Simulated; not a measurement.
# Simulated STM of W(100)-c(2x2)-Mn surface alloy, part 5 of 5

What would an STM show on W(100)-c(2x2)-Mn surface alloy at several biases?

Plane-wave DFT, PBE, built-in PAW (the session's first sound run).

So far, work function, upper face (eV): step 2 (relaxing the slab, PBE) 3.82; step 3 (images and spectra, PBE) 3.78; step 4 (another functional: hamiltonian.xc = "lda") 4.12; step 5 (another functional: hamiltonian.xc = "rpbe") 3.61.

## Step 7: A changed input

Level of this step: plane-wave DFT, PBE, built-in PAW; Tersoff-Hamann images.

Another changed input: it repeats the earlier run that gave the images with scf.mixing.algorithm to msr1, scf.mixing.beta to 0.9 and scf.mixing.ndim to 8; its output block differs too.

Input file input.yaml:

```yaml
crystal:
  lattice:
    - [4.4689148571, 0.0, 0.0]
    - [0.0, 4.4689148571, 0.0]
    - [0.0, 0.0, 23.62]
  atoms:
    - { symbol: W, position: [0.0, 0.0, 0.3598645216] }
    - { symbol: W, position: [0.5, 0.5, 0.3598645216] }
    - { symbol: W, position: [0.0, 0.5, 0.4267569856] }
    - { symbol: W, position: [0.5, 0.0, 0.4267569856] }
    - { symbol: W, position: [0.0, 0.0, 0.4929439949] }
    - { symbol: W, position: [0.5, 0.5, 0.4948677269] }
    - { symbol: W, position: [0.0, 0.5, 0.5628097218] }
    - { symbol: W, position: [0.5, 0.0, 0.5628097218] }
    - { symbol: W, position: [0.0, 0.0, 0.621516554] }
    - { symbol: Mn, position: [0.5, 0.5, 0.6287268198], spin: 3.5 }
magnetization:
  spin_polarized: true
kpoints:
  mp_grid: { grid: [14, 14, 1] }
hamiltonian:
  xc: pbe
scf:
  occupations: { method: fermi_dirac, width: 0.05 }
  convergence: { dr2_threshold: 1.0e-09 }
  n_extra_bands: 22
  mixing: { algorithm: msr1, beta: 0.9, ndim: 8 }
efield:
  axis: 3
  dipole_correction: true
  ramp_position: 0.97
  ramp_width: 0.06
output:
  band_densities: [{ e_range: [-0.5, 0] }, { e_range: [0, 0.5] }]
  write_potential: true
  write_density: true
  volumetric_format: npy
```

Launch:

```sh
> dft run input.yaml --threads 4 --pin off --max-ram 12288MiB --backend cpu --events-out ev --progress --plain --runs-dir out
```

Numbers of over 12 decimals in the logs are rounded to 6 here.

Log:

```text
[...]
Crystal: 10 atoms, lattice volume = 471.720 Å³
Basis set: ecut = 420 eV, 9263 PW (Γ)
Bands: 93, of which v1, the nominal top of the filled ones, is band 71 counted from 1 (70 counted from 0)
Symmetry: 8 space group operations
k-points: 36 of 196
[...]
Starting moments: Σ|m| = 3.5 μB on 1 of 10 sites
[...]
SCF iter   1: F=—  HF=-97359.285309 eV  |F-HF|=—  |Δ(HF+E_count)|=         —  Δρ=2.72e-2 (↑2.28e-2 ↓2.72e-2)  dr2=6.74e1  dr2_m=5.89e-1  M=4.500 μB ∫|m|=4.631 μB  β_m=0.90  ethr=3.10e-3  p=-0.000 e·Å  D=-4.68e-8 V/Å  ΔV_dip=0.00 eV  dr2_dipole=1.71e0  V_vac-E_F(+/−)=6.77/6.77 eV  ⟨swp⟩=9.2  Hψ=31802  notcnv=0  defer=75
[...]
SCF iter  19: F=-97353.009711 eV  HF=-97353.009711 eV  |F-HF|=1.09e-9  |Δ(HF+E_count)|=  2.04e-10  Δρ=8.61e-8 (↑6.98e-8 ↓8.61e-8)  dr2=2.50e-10  dr2_m=2.18e-11  M=4.260 μB ∫|m|=4.905 μB  ethr=1.00e-12  p=0.047 e·Å  D=1.80e-2 V/Å  ΔV_dip=-0.42 eV  dr2_dipole=1.04e-10  V_vac-E_F(+/−)=3.78/4.20 eV  ⟨swp⟩=12.6  Hψ=28623  notcnv=0
SCF 1 converged in 19 iterations: F = -97353.009711 eV  dr2 = 2.50e-10
[...]
SCF converged after 19 iterations
Magnetization: 4.2600 μB (72.6300 up, 68.3700 down)
Absolute magnetization: 4.9088 μB (∫|ρ↑−ρ↓|, with the PAW one-centre terms)
[...]
Per-site moments (μB) at R_I (Å): [(-0.00908379, 1.128864), (0.092975, 1.128864), (-0.020168, 1.124910), (-0.020168, 1.124910), (-0.00848603, 1.124910), (0.076085, 1.134799), (-0.068310, 1.084774), (-0.068310, 1.084774), (0.154834, 1.084774), (3.725935, 1.123404)]
Free energy (F): -97353.009711 eV
[...]
Internal energy: -97352.930569 eV  (E = F + TS)
E sigma→0 (E₀):  -97352.970140 eV
Entropy (-TS):   -0.079142 eV (-7.914 meV/atom)
Fermi energy:    4.696978 eV
Dipole field:    D = 0.017954 V/Å  (p = 0.046804 e·Å, saw-weighted, corrected)
Work function:   Φ+ = 3.7776 eV   Φ− = 4.2016 eV
[...]
--- Band table (eV; the first three rows and the last of 72) ---
  k-point 0 ↑: bands = [... 67 lower, 3.9015, 4.3709, 4.3887, 4.4292, 4.4292, 4.9840, 5.4164, 5.6582, ... 18 higher]
  k-point 1 ↑: bands = [... 67 lower, 3.9440, 4.0737, 4.3826, 4.3883, 4.7462, 4.9929, 5.3686, 5.3949, ... 18 higher]
  k-point 2 ↑: bands = [... 67 lower, 3.9289, 3.9703, 4.2978, 4.3512, 4.7519, 5.0715, 5.1927, 5.4089, ... 18 higher]
  k-point 35 ↓: bands = [... 67 lower, 4.4814, 4.7379, 5.1280, 5.1280, 5.3068, 5.6722, 5.7776, 5.8977, ... 18 higher]
--- Band densities, each state counted as filled ---
  window                                       electrons  max residual (eV)  cut levels
  e_range: [-0.5, 0]                 2.535714 + 2.352041             3.8e-6           0
  e_range: [0, 0.5]                  1.892857 + 2.418367             3.7e-4           0
```

It took 3.8 min on 4 threads of Arm Neoverse V1, shared host; peak memory 3.4 GiB.

This step gave:

```
energy at zero smearing        : -97352.9701 eV
total moment                   : 4.260 μB
work function, upper face      : 3.778 eV
work function, lower face      : 4.202 eV
dipole along the normal        : 0.04680 e·Å
decay constant at -0.5 V       : 1.038 Å⁻¹
decay constant at +0.5 V       : 0.9292 Å⁻¹
step between the vacuum levels : -0.4241 eV
```

Tip height over the top atom over a1 and a2. Constant current at the density 7.916e-04 e/Å^3, sample bias -0.5 V.

Ten even steps from '0' (2.44 Å) to '9' (2.61 Å), each cell a mean:
```
333322211100000000000111222333
333322211110000000001111222333
322222221111111111111112222222
222222222222222222222222222222
122222222333334443333322222222
111112233344555555544333221111
011112234455666666655443221111
000112334566778887766543321100
000112345667889998876654321100
000112345678899999887654321100
000012345678999999987654321000
000112345678899999887654321100
000112345677889998877654321100
000112334567788888776543321100
001112234456667776665443221110
111112233445555555554433221111
111122223333444444433332222111
222222222222233333222222222222
222222222211111111111222222222
333322211111100000111111222333
333322211100000000000111222333
333322211100000000000111222333
```
Columns: a1 from 0 to 0.967; rows upwards: a2 from 0 to 0.967.

Tip height over the top atom over a1 and a2. Constant current at the density 8.116e-04 e/Å^3, sample bias -0.5 V, tip polarisation 0.4 along the up spin.

Ten even steps from '_' (2.41 Å) to '@' (2.69 Å), each cell a mean:
```
____________________________________________________________
____________________________________________________________
________________..............................______________
____________......::::::::----------::::::::......__________
__________....::::------==============------::::....________
________....::::--====++++++++**++++++++====--::::....______
________..::::--==++++****##########****++++==--::::..______
________..::--====++**####%%%%%%%%%%####**++====--::..______
______....::--==++**####%%%%@@@@@@%%%%####**++==--::....____
______....::--==++**##%%@@@@@@@@@@@@@@%%##**++==--::....____
______....::--++**####%%@@@@@@@@@@@@@@%%####**++--::....____
______....::--==++**##%%@@@@@@@@@@@@@@%%##**++==--::....____
______....::--==++**##%%%%@@@@@@@@@@%%%%##**++==--::....____
______....::--==++****####%%%%%%%%%%####****++==--::....____
________..::::--==++++****##########****++++==--::::..______
________....::----====++++**********++++====----::....______
__________....::::----========++========----::::....________
____________......::::::--------------::::::......__________
______________..........::::::::::::::..........____________
__________________________..........________________________
____________________________________________________________
____________________________________________________________
```
Columns: a1 from 0 to 0.967; rows upwards: a2 from 0 to 0.967.

Tip height over the top atom over a1 and a2. Constant current at the density 1.762e-03 e/Å^3, sample bias +0.5 V.

Ten even steps from '_' (2.35 Å) to '@' (2.73 Å), each cell a mean:
```
@@@@@@@@%%%%##**++==--::::....__....::::--==++**##%%%%@@@@@@
@@@@@@%%%%####**++==--::::....__....::::--==++**####%%%%@@@@
%%%%%%%%####****++==--::......__......::--==++****####%%%%%%
%%%%######****++==----::....______....::----==++****######%%
####******++++====--::::....______....::::--====++++******##
++++++++++====----::::....__________....::::----====++++++++
========------::::::....______________....::::::------======
--------::::::::......__________________......::::::::------
::::::............__________________________............::::
..............__________________________________............
____________________________________________________________
............______________________________________..........
..................__________________________................
::::::::::::::........__________________........::::::::::::
======--------::::......______________......::::--------====
++++++++======----::::....__________....::::----======++++++
********++++++==----::......______......::----==++++++******
########****++++==----::....______....::----==++++****######
%%%%%%%%####**++++==--::....______....::--==++++**####%%%%%%
@@@@@@%%%%####**++==--::::....__....::::--==++**####%%%%@@@@
@@@@@@@@%%%%##**++==--::::....__....::::--==++**##%%%%@@@@@@
@@@@@@@@%%%%##**++==----::....__....::----==++**##%%%%@@@@@@
```
Columns: a1 from 0 to 0.967; rows upwards: a2 from 0 to 0.967.

Tip height over the top atom over a1 and a2. Constant current at the density 1.646e-03 e/Å^3, sample bias +0.5 V, tip polarisation 0.4 along the up spin.

Ten even steps from '_' (2.37 Å) to '@' (2.71 Å), each cell a mean:
```
@@@@@@@@%%####**++==--::..__________..::--==++**####%%@@@@@@
@@@@@@%%%%##****++==--::..__________..::--==++****##%%%%@@@@
%%%%%%%%####**++==--::::..__________..::::--==++**####%%%%%%
########****++====--::::..__________..::::--====++****######
********++++====----::......______......::----====++++******
++++++++====------::::......______......::::------====++++++
--------------::::::......................::::::------------
::::::::::::::::..............................::::::::::::::
............................................................
________________..............................______________
__________________..........................________________
________________..............................______________
__..........................................................
::::::::::..........................................::::::::
------------::::::::......................::::::::----------
============----::::::........__........::::::----==========
******++++++====--::::......______......::::--====++++++****
########****++====--::::..__________..::::--====++****######
%%%%%%####****++==--::::..__________..::::--==++****####%%%%
@@@@@@%%%%##**++++==--::..__________..::--==++++**##%%%%@@@@
@@@@@@@@%%####**++==--::..__________..::--==++**####%%@@@@@@
@@@@@@@@%%%%##**++==--::..__________..::--==++**##%%%%@@@@@@
```
Columns: a1 from 0 to 0.967; rows upwards: a2 from 0 to 0.967.

```tsv
quantity	this run	earlier run	difference
work function, upper face (eV)	3.778	3.777	8.1e-5
work function, lower face (eV)	4.202	4.202	-8.2e-5
dipole along the normal (e·Å)	0.04680	0.04682	-1.8e-5
total moment (μB)	4.260	4.260	-2.5e-5
decay constant at -0.5 V (Å⁻¹)	1.038	1.038	-2.7e-6
corrugation at -0.5 V, setpoint from 2.5 Å (Å)	0.1755	0.1755	1.2e-6
corrugation at -0.5 V, setpoint from 2.5 Å, polarised tip (Å)	0.2720	0.2720	6.9e-7
decay constant at +0.5 V (Å⁻¹)	0.9292	0.9292	-1.9e-6
corrugation at +0.5 V, setpoint from 2.5 Å (Å)	0.3874	0.3874	-4.1e-6
```

Nothing in the table moves by 0.01 in its unit (for the dipole 0.5 % and 5e-5 e·Å).

## Step 8: Results

* work function: 3.78 eV
* filled states, sample bias -0.1 V, setpoint the mean density at 2.5 Å: corrugation 0.16 Å, highest over W
* filled states, sample bias -0.1 V, setpoint the mean density at 4 Å: corrugation 0.017 Å, highest over W
* filled states, sample bias -0.5 V, setpoint the mean density at 2.5 Å: corrugation 0.18 Å, highest over Mn
* filled states, sample bias -0.5 V, setpoint the mean density at 4 Å: corrugation 0.096 Å, highest over Mn
* filled states, sample bias -1 V, setpoint the mean density at 2.5 Å: corrugation 0.40 Å, highest over Mn
* filled states, sample bias -1 V, setpoint the mean density at 4 Å: corrugation 0.27 Å, highest over Mn
* empty states, sample bias +0.1 V, setpoint the mean density at 2.5 Å: corrugation 0.35 Å, highest over W
* empty states, sample bias +0.1 V, setpoint the mean density at 4 Å: corrugation 0.11 Å, highest over W
* empty states, sample bias +0.5 V, setpoint the mean density at 2.5 Å: corrugation 0.39 Å, highest over W
* empty states, sample bias +0.5 V, setpoint the mean density at 4 Å: corrugation 0.16 Å, highest over W
* empty states, sample bias +1 V, setpoint the mean density at 2.5 Å: corrugation 0.72 Å, highest over W
* empty states, sample bias +1 V, setpoint the mean density at 4 Å: corrugation 0.39 Å, highest over W

**Reading.** The bright spots lie over W or, by bias and height, over Mn in the filled states and over W in the empty states, with corrugations from 0.017 to 0.72 Å. Between 3 and 5 Å the density falls as exp(−2κz) with κ from 0.92 to 1.07 Å⁻¹, so the current drops by a factor of 6.3 to 8.6 per ångström. A spin-polarised tip changes the corrugation; over all biases run the largest change is from 0.40 to 0.56 Å. Windows of 0.1 eV or less hold few states of the mesh, so their images are sensitive to sampling. The Tersoff-Hamann model takes an s-wave tip and leaves out forces between tip and sample. Images nearer than 3 Å are at the edge of what it can describe. The in-plane cell was held at the value typed in, not relaxed. The magnetic order is the one reached from the typed start; other orders were not compared. Spin-orbit coupling is left out, which matters for the bands of elements this heavy.

[Logs are printed without paths, hosts, clocks, repeated set-up lines and the standing remarks that a program may print on its own settings, such as how far it seeks lower states.]

[Hosts, paths, dates, database ids (printed as entryN), source tags and the programs' standing remarks are cut or masked in the printed files.]
